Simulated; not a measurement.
**A low-energy model for CsNbF3 (cubic perovskite) (Pm-3m): bands, U and J**

Wanted: the parameters of a Hubbard-Kanamori model for CsNbF3 (cubic perovskite) (Pm-3m).

Main program and level: unnamed code; non-magnetic PBE, then constrained RPA, plane waves, PAW.

The structure was built from a prototype and need not be the compound's stable phase.

## 1. Starting point

The structure is cubic, space group Pm-3m (No. 221). Conventional cell: a = 4.422 Å, b = 4.422 Å, c = 4.422 Å, α = 90.00°, β = 90.00°, γ = 90.00°. Nearest to Cs lie 12 F at 3.13 Å. Nb has 6 F at 2.21 Å nearest. F has 2 Nb at 2.21 Å and 4 Cs at 3.13 Å nearest. Farther neighbours and most contacts between anions are not listed.

The structure was relaxed with PBE. The structure type comes from a generator and need not be one that this composition takes. The structure was generated from a model, not taken from a measurement. The runs that relaxed it are not among those shown. The program's search for lower electronic states was switched off, so nothing shows that the state found is the lowest. Spin-orbit coupling is left out unless a step names it. The default PAW set here is soft_2. Its files were made with PBE.

## 2. PBE bands and orbital weights

This step: DFT, PBE, plane waves, PAW.

input.yaml reads:

```yaml
crystal:
  lattice:
    - [0.0, -4.42154533, 0.0]
    - [0.0, 0.0, 4.42154533]
    - [-4.42154533, 0.0, 0.0]
  atoms:
    - { symbol: Cs, position: [0.0, 0.0, 0.0] }
    - { symbol: Nb, position: [0.5, 0.5, 0.5] }
    - { symbol: F, position: [0.5, 0.5, 0.0] }
    - { symbol: F, position: [0.5, 0.0, 0.5] }
    - { symbol: F, position: [0.0, 0.5, 0.5] }
kpoints:
  mp_grid: { grid: [6, 6, 6] }
  band_path:
    path:
      - [[0.0, 0.0, 0.0], [0.0, 0.5, 0.0], [0.5, 0.5, 0.0], [0.0, 0.0, 0.0], [0.5, 0.5, 0.5], [0.0, 0.5, 0.0]]
      - [[0.5, 0.5, 0.5], [0.5, 0.5, 0.0]]
    npoints: 10
hamiltonian:
  xc: pbe
scf:
  occupations: { method: gaussian, width: 0.08 }
  n_extra_bands: 19
  max_iter: 150
  lower_state_search: "off"
output:
  eigenvalues: true
  forces: true
  stress: true
  fatbands: true
  write_density: true
  write_potential: true
  elf: true
  volumetric_format: npy
```

The run is started by

```
dft run input.yaml --threads 4 --pin off --max-ram 9216MiB --backend cpu --events-out ev --progress --plain --runs-dir out
```

Numbers of over 12 decimals in the logs are rounded to 6 here.

The log of the run:

```text
scf.n_extra_bands = 19 over 22 filled bands (N_el = 43.0): the run solves 41 bands
Engine: dft, aarch64-unknown-linux-gnu
Pseudopotentials: kind: paw
Pseudopotential: Cs, paw, valence charge 9, recommended cutoff 420 eV (normal), Cs.paw
Pseudopotential: Nb, paw, valence charge 13, recommended cutoff 420 eV (normal), Nb.paw
Pseudopotential: F, paw, valence charge 7, recommended cutoff 420 eV (normal), F.paw
Functional definition: PBE
  parameter kappa = 0.804
  parameter beta = 0.066725
  exchange = pbe_x(kappa = kappa, mu = beta*pi^2/3)
  correlation = pbe_c(beta = beta)
Crystal: 5 atoms, lattice volume = 86.441 Å³
Basis set: ecut = 420 eV, 1743 PW (Γ), exchange–correlation on 60×60×60 points (8 copies of the dense FFT grid, shifted against one another)
Bands: 41, of which v1, the nominal top of the filled ones, is band 22 counted from 1 (21 counted from 0)
Symmetry: 48 space group operations
Space group: Pm-3m (ITA 221), of the structure as read, at distance tolerance 4.4e-5 Å
k-points: 20 of 216
Non-local potential: Cs, projectors of the file, l = 0: 3, l = 1: 2, l = 2: 2, l = 3: 2
Non-local potential: Nb, projectors of the file, l = 0: 3, l = 1: 2, l = 2: 2, l = 3: 1
Non-local potential: F, projectors of the file, l = 0: 2, l = 1: 2, l = 2: 1
PAW form: soft (Blöchl's): semilocal exchange-correlation on the pseudo side does not see the compensation charge
PAW one-centre angular grid: Cs, 194 points (default); XC on 64 Gauss nodes
PAW one-centre angular grid: Nb, 590 points (default); XC on 64 Gauss nodes
PAW one-centre angular grid: F, 110 points (default); XC on 64 Gauss nodes
Initial density: superposition of atomic densities (neutral atoms: chi_scale 0, normalization atom), corrected by the library's trained network
Initial wavefunctions: pseudopotential atomic-orbital guess
Functional: x = pbe(κ = 0.804, μ = 0.219515), c = pbe(β = 0.066725)
SCF iter   1: F=—  HF=-12650.131468 eV  |F-HF|=—  |Δ(HF+E_count)|=         —  Δρ=3.43e-3  dr2=1.03e-2  ethr=1.77e-3  ⟨swp⟩=5.8  Hψ=4013  notcnv=0  defer=132
preconditioner: auto → LDOS  [metal: Δε(μ)=0.012 eV  Ē_g=14.434 eV  σ=0.080 eV  W_gap=0.08  n_scr=18 (ndim 8)  ℏωp=20.8 eV  f_vac=0.029  D(μ)=10.15/eV (n_scr^D=146)  β→1.0]
SCF iter   2: F=—  HF=-12650.132176 eV  |F-HF|=—  |Δ(HF+E_count)|=   7.08e-4  Δρ=2.11e-3  dr2=4.69e-3  ethr=2.40e-5  ⟨swp⟩=1.1  Hψ=983  notcnv=0  defer=173
SCF iter   3: F=—  HF=-12650.131561 eV  |F-HF|=—  |Δ(HF+E_count)|=   6.15e-4  Δρ=1.19e-3  dr2=2.11e-3  ethr=1.09e-5  ⟨swp⟩=1.0  Hψ=594  notcnv=0  defer=173
SCF iter   4: F=—  HF=-12650.131018 eV  |F-HF|=—  |Δ(HF+E_count)|=   5.43e-4  Δρ=5.75e-4  dr2=2.87e-4  ethr=4.91e-6  ⟨swp⟩=1.9  Hψ=685  notcnv=0  defer=173
SCF iter   5: F=—  HF=-12650.130941 eV  |F-HF|=—  |Δ(HF+E_count)|=   7.69e-5  Δρ=8.24e-5  dr2=4.91e-6  ethr=6.67e-7  ⟨swp⟩=2.4  Hψ=861  notcnv=0  defer=173
SCF iter   6: F=—  HF=-12650.131189 eV  |F-HF|=—  |Δ(HF+E_count)|=   2.47e-4  Δρ=3.65e-5  dr2=3.89e-7  ethr=1.14e-8  ⟨swp⟩=2.0  Hψ=1034  notcnv=0  defer=173
SCF iter   7: F=-12650.131189 eV  HF=-12650.131189 eV  |F-HF|=1.88e-8  |Δ(HF+E_count)|=   3.87e-7  Δρ=5.50e-6  dr2=1.51e-8  ethr=2.33e-10  ⟨swp⟩=14.4  Hψ=5928  notcnv=0
SCF 1 converged in 7 iterations: F = -12650.131189 eV  dr2 = 1.51e-8
  greatest PAW one-centre occupation: 0.998 electrons in one spin orbital (limit 2), on the Nb atom at site 1 (counted from 0), in its partial waves of l = 0
NSCF: frozen V_eff on 62 k-points
SCF converged after 7 iterations
Free energy (F): -12650.131189 eV
Harris-Foulkes:  -12650.131189 eV  (|F-HF|=1.88e-8)
Internal energy: -12650.098911 eV  (E = F + TS)
E sigma→0 (E₀):  -12650.115050 eV
Entropy (-TS):   -0.032278 eV (-6.456 meV/atom)
Fermi energy:    10.910494 eV
--- Per-component energies (eV) ---
  E_band       = -247.779209
  E_kinetic    = 1156.283333
  E_local      = -3168.994321  (includes V_loc(G=0)·N_el)
  E_nonlocal   = 374.521807
  E_hartree    = 1180.595318
  E_xc         = -587.758333
  E_vxc        = -644.320822  (∫ρ·V_xc dr)
  E_paw        = -8742.287057  (= ΣΔE_a)
  E_vpaw       = -326.463418  (= ΣTr[D̂ρ^β])
  E_aug_tail   = 0.006185  (compensation charges beyond the density's cutoff)
  E_ewald      = -2862.465845
  E_smearing   = -0.032278  (= −TS)
  E_closure    = 0.000000  (closes the sum)
  Σ components = -12650.131189   (vs F -12650.131189, Δ=0.00e0)
--- Forces (eV/Å), atoms counted from 1 ---
  atom   1  Cs     0.00000000    -0.00000000     0.00000000
  atom   2  Nb    -0.00000000     0.00000000    -0.00000000
  atom   3  F     -0.00000000    -0.00000000     0.00000000
  atom   4  F     -0.00000000    -0.00000000    -0.00000000
  atom   5  F     -0.00000000     0.00000000     0.00000000
  max |Σ_I F_I| component: 7.89e-29 eV/Å
--- Stress (GPa, compression-positive) ---
        0.027136      -0.000000       0.000000
       -0.000000       0.027136       0.000000
        0.000000       0.000000       0.027136
  P = ⅓ Tr σ = 0.0271 GPa (0.271 kbar)
--- Band table (eV; the first three rows and the last of 20) ---
  k-point 0: bands = [... 18 lower, 3.8719, 3.8719, 10.0676, 10.0676, 10.0676, 11.2782, 11.7219, 11.7219, ... 15 higher]
  k-point 1: bands = [... 18 lower, 3.7976, 3.7976, 10.1029, 10.2956, 10.2956, 11.7056, 11.8104, 12.1502, ... 15 higher]
  k-point 2: bands = [... 18 lower, 3.6221, 3.6221, 10.1763, 10.7746, 10.7746, 11.9691, 12.4702, 12.9931, ... 15 higher]
  k-point 19: bands = [... 18 lower, 3.8660, 3.8660, 11.6801, 11.6801, 11.6801, 13.3227, 13.3227, 13.3227, ... 15 higher]
```

Elapsed: 3.5 s, on 4 threads of Arm Neoverse V1, shared host; peak memory 0.44 GiB; 13 s of CPU time.

Numbers from this step:

```yaml
pressure: 0.02714 GPa
```

Electronic bands along the path, in eV, zero at the Fermi level:

| point | band 18 | band 19 | band 20 | band 21 | band 22 | band 23 | band 24 | band 25 |
| --- | --- | --- | --- | --- | --- | --- | --- | --- |
| Γ | -7.04 | -7.04 | -7.04 | -0.84 | -0.84 | -0.84 | 0.37 | 0.81 |
| halfway | -7.44 | -7.19 | -7.19 | -0.77 | -0.38 | -0.38 | 0.98 | 1.18 |
| X | -7.47 | -7.46 | -7.46 | -0.70 | 0.12 | 0.12 | 1.13 | 1.95 |
| halfway | -7.39 | -7.35 | -7.12 | -0.35 | 0.05 | 0.39 | 1.27 | 2.67 |
| M | -7.13 | -7.13 | -7.05 | -0.02 | -0.02 | 0.66 | 1.08 | 3.26 |
| halfway | -7.37 | -7.36 | -7.04 | -0.42 | -0.31 | -0.03 | 1.23 | 2.13 |
| Γ | -7.04 | -7.04 | -7.04 | -0.84 | -0.84 | -0.84 | 0.37 | 0.81 |
| halfway | -7.26 | -7.16 | -7.16 | -0.04 | -0.04 | -0.01 | 2.24 | 2.24 |
| R | -7.04 | -7.04 | -7.04 | 0.77 | 0.77 | 0.77 | 2.41 | 2.41 |
| halfway | -7.35 | -7.19 | -7.16 | -0.05 | 0.28 | 0.44 | 2.21 | 2.59 |
| X | -7.47 | -7.46 | -7.46 | -0.70 | 0.12 | 0.12 | 1.13 | 1.95 |
| jump to R | -7.04 | -7.04 | -7.04 | 0.77 | 0.77 | 0.77 | 2.41 | 2.41 |
| halfway | -7.14 | -7.14 | -7.05 | 0.31 | 0.31 | 0.71 | 1.92 | 3.39 |
| M | -7.13 | -7.13 | -7.05 | -0.02 | -0.02 | 0.66 | 1.08 | 3.26 |

Of the projections kept (Nb 4d, F 2p), the largest for each band there; the rest of the weight can lie on other orbitals:

| point | band 18 | band 19 | band 20 | band 21 | band 22 | band 23 | band 24 | band 25 |
| --- | --- | --- | --- | --- | --- | --- | --- | --- |
| Γ | F 2p 0.88 | F 2p 0.88 | F 2p 0.88 | Nb 4d 0.98 | Nb 4d 0.98 | Nb 4d 0.98 | - | Nb 4d 0.83 |
| X | F 2p 0.99 | F 2p 0.82 | F 2p 0.82 | Nb 4d 1.00 | Nb 4d 0.91 | Nb 4d 0.91 | Nb 4d 0.89 | Nb 4d 0.61 |
| M | F 2p 0.88 | F 2p 0.88 | F 2p 1.00 | Nb 4d 0.89 | Nb 4d 0.89 | Nb 4d 0.81 | Nb 4d 0.64 | Nb 4d 0.20 |
| Γ | F 2p 0.88 | F 2p 0.88 | F 2p 0.88 | Nb 4d 0.98 | Nb 4d 0.98 | Nb 4d 0.98 | - | Nb 4d 0.83 |
| R | F 2p 1.00 | F 2p 1.00 | F 2p 1.00 | Nb 4d 0.82 | Nb 4d 0.82 | Nb 4d 0.82 | - | - |
| X | F 2p 0.99 | F 2p 0.82 | F 2p 0.82 | Nb 4d 1.00 | Nb 4d 0.91 | Nb 4d 0.91 | Nb 4d 0.89 | Nb 4d 0.61 |

ELF in the ac plane at fractional y = 0.500, with atoms of Nb and F within 0.2 Å of it. It is the smooth field of the valence electrons, not physical close to the nuclei.

Ten even steps from '_' (0.01) to '@' (0.80), each cell a mean:
```
______::**@@@@%%@@@@++______
______..==##@@@@@@**::______
..______..::====--::________
++==..__..............__::++
@@%%==..::**##**##++..::**@@
@@@@##..--%%%%##@@##..--@@@@
**@@%%..--%%++--##**..==@@%%
%%@@%%..--%%##++%%##..==@@@@
@@@@**..--%%%%%%%%**..::##@@
##**::....--------::....==**
::..____............____..::
________::**%%%%##==..______
______..**@@@@@@@@%%==______
______::##@@%%**@@@@++..____
```
Columns run along a (4.4 Å), rows up along c (4.4 Å). Atoms in or near the plane, at fractional coordinates: Nb at (0.50, 0.50), F at (0.50, 0.00), F at (0.00, 0.50).

Valence density in the ac plane at fractional y = 0.500, with atoms of Nb and F within 0.2 Å of it. It is the smooth field of the valence electrons, not physical close to the nuclei.

Values in e/Å³, 14 rows by 14 columns, each cell a mean:
```
 0  0  0  0  0  2  6  8  4  1  0  0  0  0
 0  0  0  0  0  1  2  3  1  0  0  0  0  0
 0  0  0  0  0  0  1  1  0  0  0  0  0  0
 0  0  0  0  0  0  1  1  0  0  0  0  0  0
 1  1  0  0  0  1  2  2  2  1  0  0  0  1
 6  3  1  0  1  3  4  5  4  2  0  0  1  4
12  6  1  0  1  3  5  5  5  2  1  1  3  8
 9  5  1  0  1  3  5  5  4  2  1  1  2  6
 2  1  0  0  1  2  3  3  3  1  0  0  1  2
 0  0  0  0  0  1  1  1  1  0  0  0  0  0
 0  0  0  0  0  0  0  0  0  0  0  0  0  0
 0  0  0  0  0  0  1  1  1  0  0  0  0  0
 0  0  0  0  0  1  5  6  3  1  0  0  0  0
 0  0  0  0  0  2  9 12  6  1  0  0  0  0
```
Columns run along a (4.4 Å), rows up along c (4.4 Å). Atoms in or near the plane, at fractional coordinates: Nb at (0.50, 0.50), F at (0.50, 0.00), F at (0.00, 0.50).

## 3. Constrained RPA: Nb t2g, bands v2 to c1, 4×4×4 mesh, medium accuracy

Constrained RPA screens the interaction with every transition except those inside the target bands, which a later many-body model would treat itself.

This step: constrained RPA on PBE, plane waves, PAW.

input.yaml, the sections that differ from step 2:

```yaml
kpoints:
  mp_grid: { grid: [6, 6, 6] }
output:
  crpa:
    kmesh: [4, 4, 4]
    target_bands: [v2, c1]
    projections: [{ species: Nb, l: d, shell: 4, orbitals: [dxz, dyz, dxy] }]
  local_orbitals:
    kmesh: [8, 8, 8]
    orbitals: [{ species: Nb, l: d, shell: 4, orbitals: [dxz, dyz, dxy] }]
    window: { bands: [v2, c1] }
    seedname: lo
# crystal, hamiltonian, scf: as in step 2
```

The log of the run:

```text
[...]
Crystal: 5 atoms, lattice volume = 86.441 Å³
Basis set: ecut = 420 eV, 1743 PW (Γ)
Bands: 41, of which v1, the nominal top of the filled ones, is band 22 counted from 1 (21 counted from 0)
Symmetry: 48 space group operations
[...]
k-points: 20 of 216
[...]
SCF iter   1: F=—  HF=-12650.132243 eV  |F-HF|=—  |Δ(HF+E_count)|=         —  Δρ=3.43e-3  dr2=1.03e-2  ethr=1.77e-3  ⟨swp⟩=5.8  Hψ=4013  notcnv=0  defer=132
[...]
SCF iter   7: F=-12650.131720 eV  HF=-12650.131720 eV  |F-HF|=7.57e-9  |Δ(HF+E_count)|=   1.36e-7  Δρ=3.32e-6  dr2=8.03e-9  ethr=2.33e-10  ⟨swp⟩=8.8  Hψ=3755  notcnv=0
SCF 1 converged in 7 iterations: F = -12650.131720 eV  dr2 = 8.03e-9
[...]
NSCF: frozen V_eff on 38 k-points
[...]
cRPA screening: q 1/64
cRPA screening: q 2/64
cRPA screening: q 8/64 (q-point 3)
cRPA screening: q 11/64 (q-point 6)
cRPA screening: q 23/64 (q-point 7)
cRPA screening: q 35/64 (q-point 11)
cRPA screening: q 38/64 (q-point 22)
cRPA screening: q 46/64 (q-point 23)
cRPA screening: q 58/64 (q-point 27)
cRPA screening: q 64/64 (q-point 43)
SCF converged after 7 iterations
Free energy (F): -12650.131720 eV
[...]
Internal energy: -12650.099441 eV  (E = F + TS)
E sigma→0 (E₀):  -12650.115580 eV
Entropy (-TS):   -0.032279 eV (-6.456 meV/atom)
Fermi energy:    10.910116 eV
[...]
--- Band table (eV; the first three rows and the last of 20) ---
  k-point 0: bands = [... 18 lower, 3.8721, 3.8721, 10.0673, 10.0673, 10.0673, 11.2784, 11.7204, 11.7204, ... 15 higher]
  k-point 1: bands = [... 18 lower, 3.7979, 3.7979, 10.1025, 10.2953, 10.2953, 11.7057, 11.8088, 12.1488, ... 15 higher]
  k-point 2: bands = [... 18 lower, 3.6224, 3.6224, 10.1759, 10.7742, 10.7742, 11.9672, 12.4697, 12.9924, ... 15 higher]
  k-point 19: bands = [... 18 lower, 3.8662, 3.8662, 11.6797, 11.6797, 11.6797, 13.3228, 13.3228, 13.3228, ... 15 higher]
--- cRPA (band scheme, projected local orbitals): target bands 21..23 (1-based), 3 Wannier function(s), 4×4×4 mesh, 46 bands' worth read of 51 solved, ecut_chi 136.0 eV, v(q+G=0) probe_charge, pair densities all_electron ---
  bands read: the sum over 46 bands ends inside a degenerate multiplet in 5 slots, whose members it reads at an even weight; the widest, k=42: bands 46 to 48 (counted from 1) at 1/3 each
  χ-basis size per q: N_G = 304..320
  window electrons = 3.0000, filled by tetrahedron_uncorrected; constrained ε̄⁻¹(q = 0, 0) head = 0.320967; min gauge Gram eig = 0.8124
  Kanamori averages over each shell's own Wannier functions (sites counted from 0, functions from 1):
    Site 1, 4D, 3 of 5 d orbitals (Wannier functions 1, 2, 3; wannier90's mr 2, 3, 5):
      screened: U = 4.5186 eV, U' = 3.8189 eV, J = 0.3391 eV
      screened, to within: U = 1.2e-2 eV, U' = 1.2e-2 eV, J = 9.0e-4 eV
      bare: V = 12.1176 eV, V' = 11.1708 eV, J = 0.4833 eV
  Hermiticity witness max|P − P†| over intra, direct and exchange elements: 1.78e-15 eV (screened), 2.80e-19 eV (bare)
  Reality witness max|Im| over intra, direct and exchange elements: 2.28e-19 eV (screened), 2.59e-19 eV (bare)
```

The job ended after 40 s (4 threads; peak memory 0.62 GiB; 2.5 min of CPU time).

Numbers from this step:

```
U                                                 : 4.519 eV
U prime (inter-orbital)                           : 3.819 eV
J                                                 : 0.3391 eV
bare V                                            : 12.12 eV
bare J                                            : 0.4833 eV
stated bound on U                                 : 0.01131 eV
U over bare V                                     : 0.3729
electrons in the window                           : 3.000
head of the constrained inverse dielectric matrix : 0.3210
least eigenvalue of the projection's overlap      : 0.8124
target functions                                  : 3
bands in the sums                                 : 46
r.m.s. miss of the model bands                    : 3.27e-4 eV
width of the target bands                         : 1.612 eV
weight of the projected orbitals in the window    : 0.8948
```

On the Nb t2g shell, screening brings the on-site interaction from 12.1 eV down to U = 4.52 eV.

Kanamori averages over each shell's functions. Crpa shells, by row:

| site | element | shell | orbitals | U (eV) | U' (eV) | J (eV) | bare V (eV) | bare V' (eV) | bare J (eV) | bound on U (eV) |
| --- | --- | --- | --- | --- | --- | --- | --- | --- | --- | --- |
| 2 | Nb | 4D | 3 | 4.519 | 3.819 | 0.3391 | 12.12 | 11.17 | 0.4833 | 0.01131 |

Density-density elements U_iijj, eV. U matrix, by row:

| orbital | Nb2 dxz | Nb2 dyz | Nb2 dxy |
| --- | --- | --- | --- |
| Nb2 dxz | 4.519 | 3.819 | 3.819 |
| Nb2 dyz | 3.819 | 4.519 | 3.819 |
| Nb2 dxy | 3.819 | 3.819 | 4.519 |

Exchange elements U_ijji, eV. J matrix, by row:

| orbital | Nb2 dxz | Nb2 dyz | Nb2 dxy |
| --- | --- | --- | --- |
| Nb2 dxz | - | 0.339 | 0.339 |
| Nb2 dyz | 0.339 | - | 0.339 |
| Nb2 dxy | 0.339 | 0.339 | - |

Projected local orbitals of the target window. The electronic bands at the labelled points (eV, zero at the Fermi level; # counts the bands kept):

| point | #1 | #2 | #3 |
| --- | --- | --- | --- |
| Γ | -0.84 | -0.84 | -0.84 |
| halfway | -0.77 | -0.38 | -0.38 |
| X | -0.70 | 0.12 | 0.12 |
| halfway | -0.35 | 0.05 | 0.39 |
| M | -0.02 | -0.02 | 0.66 |
| halfway | -0.42 | -0.31 | -0.03 |
| Γ | -0.84 | -0.84 | -0.84 |
| halfway | -0.04 | -0.04 | -0.01 |
| R | 0.77 | 0.77 | 0.77 |
| halfway | -0.05 | 0.28 | 0.44 |
| X | -0.70 | 0.12 | 0.12 |
| jump to R | 0.77 | 0.77 | 0.77 |
| halfway | 0.31 | 0.31 | 0.71 |
| M | -0.02 | -0.02 | 0.66 |

The same for Kohn-Sham, solved directly:

| point | #1 | #2 | #3 |
| --- | --- | --- | --- |
| Γ | -0.84 | -0.84 | -0.84 |
| X | -0.70 | 0.12 | 0.12 |
| M | -0.02 | -0.02 | 0.66 |
| Γ | -0.84 | -0.84 | -0.84 |
| R | 0.77 | 0.77 | 0.77 |
| X | -0.70 | 0.12 | 0.12 |
| R | 0.77 | 0.77 | 0.77 |
| M | -0.02 | -0.02 | 0.66 |

The first set of electronic bands as a text plot (rows in eV):

```
    0.7 |                                    *****        ****
    0.7 |              *                     *                ***
    0.6 |             * *                   *    **
    0.5 |            *   *                       * *       *
    0.5 |           *                       *     * *
    0.4 |                 *                *       *        *
    0.3 |          *                       *      *  *       *
    0.3 |                                           * *
    0.2 |         *        **            **          * *
    0.1 |       **                       **        *  ****    *
    0.1 |      *  **                                           *
    0.0 |           *****    *          *                       *
   -0.1 |     *       *  **             *           *
   -0.1 |            *
   -0.2 |    *            ***          *
   -0.3 |           *      ** *        *             *
   -0.3 |                    *
   -0.4 |   *                *       **               *
   -0.5 |          *          **     **
   -0.5 |         *           *                        *
   -0.6 |                      *    *
   -0.7 |  *   ***             **   *                   **
   -0.7 | * ***                 *
   -0.8 |***                     ***
         Γ      X      M          Γ            R        X|R     M
```

Onsite levels, by row:

| orbital | level less Fermi level (eV) |
| --- | --- |
| Nb2 dxz | -0.0096 |
| Nb2 dyz | -0.0096 |
| Nb2 dxy | -0.0096 |

Largest distinct elements between sites. Hoppings, by row:

| from | to | cell | distance (Å) | t (eV) |
| --- | --- | --- | --- | --- |
| Nb2 dxz | Nb2 dxz | 0 1 0 | 4.422 | -0.1818 |
| Nb2 dyz | Nb2 dyz | -1 -1 0 | 6.253 | -0.0102 |
| Nb2 dyz | Nb2 dxy | -1 1 -1 | 7.658 | -0.0083 |
| Nb2 dxy | Nb2 dxy | 0 0 -2 | 8.843 | 0.0057 |
| Nb2 dxy | Nb2 dxy | 0 -1 0 | 4.422 | 0.0051 |
| Nb2 dyz | Nb2 dyz | 0 1 -1 | 6.253 | -0.0043 |
| Nb2 dyz | Nb2 dyz | 0 0 2 | 8.843 | -0.0016 |
| Nb2 dxy | Nb2 dxz | -1 -1 2 | 10.83 | -0.0015 |
| Nb2 dxz | Nb2 dxz | 0 2 1 | 9.887 | -0.0015 |
| Nb2 dxz | Nb2 dxz | -1 -2 1 | 10.83 | 0.0013 |
| Nb2 dxy | Nb2 dxy | 0 0 -3 | 13.27 | -7.00e-4 |
| Nb2 dyz | Nb2 dyz | 0 -1 2 | 9.887 | 7.00e-4 |

(Part 1 of 2 ends here.)

[Paths, hosts, dates, memory and timing lines, banners, echoed tables and standing remarks are left out of the program output.]

[Logs are printed without paths, hosts, clocks, repeated set-up lines and the standing remarks that a program may print on its own settings, such as how far it seeks lower states.]

[Runs of the session that timed out or met a known fault of the program may be left out.]

[Hosts, paths, dates, database ids (printed as entryN), source tags and the programs' standing remarks are cut or masked in the printed files.]
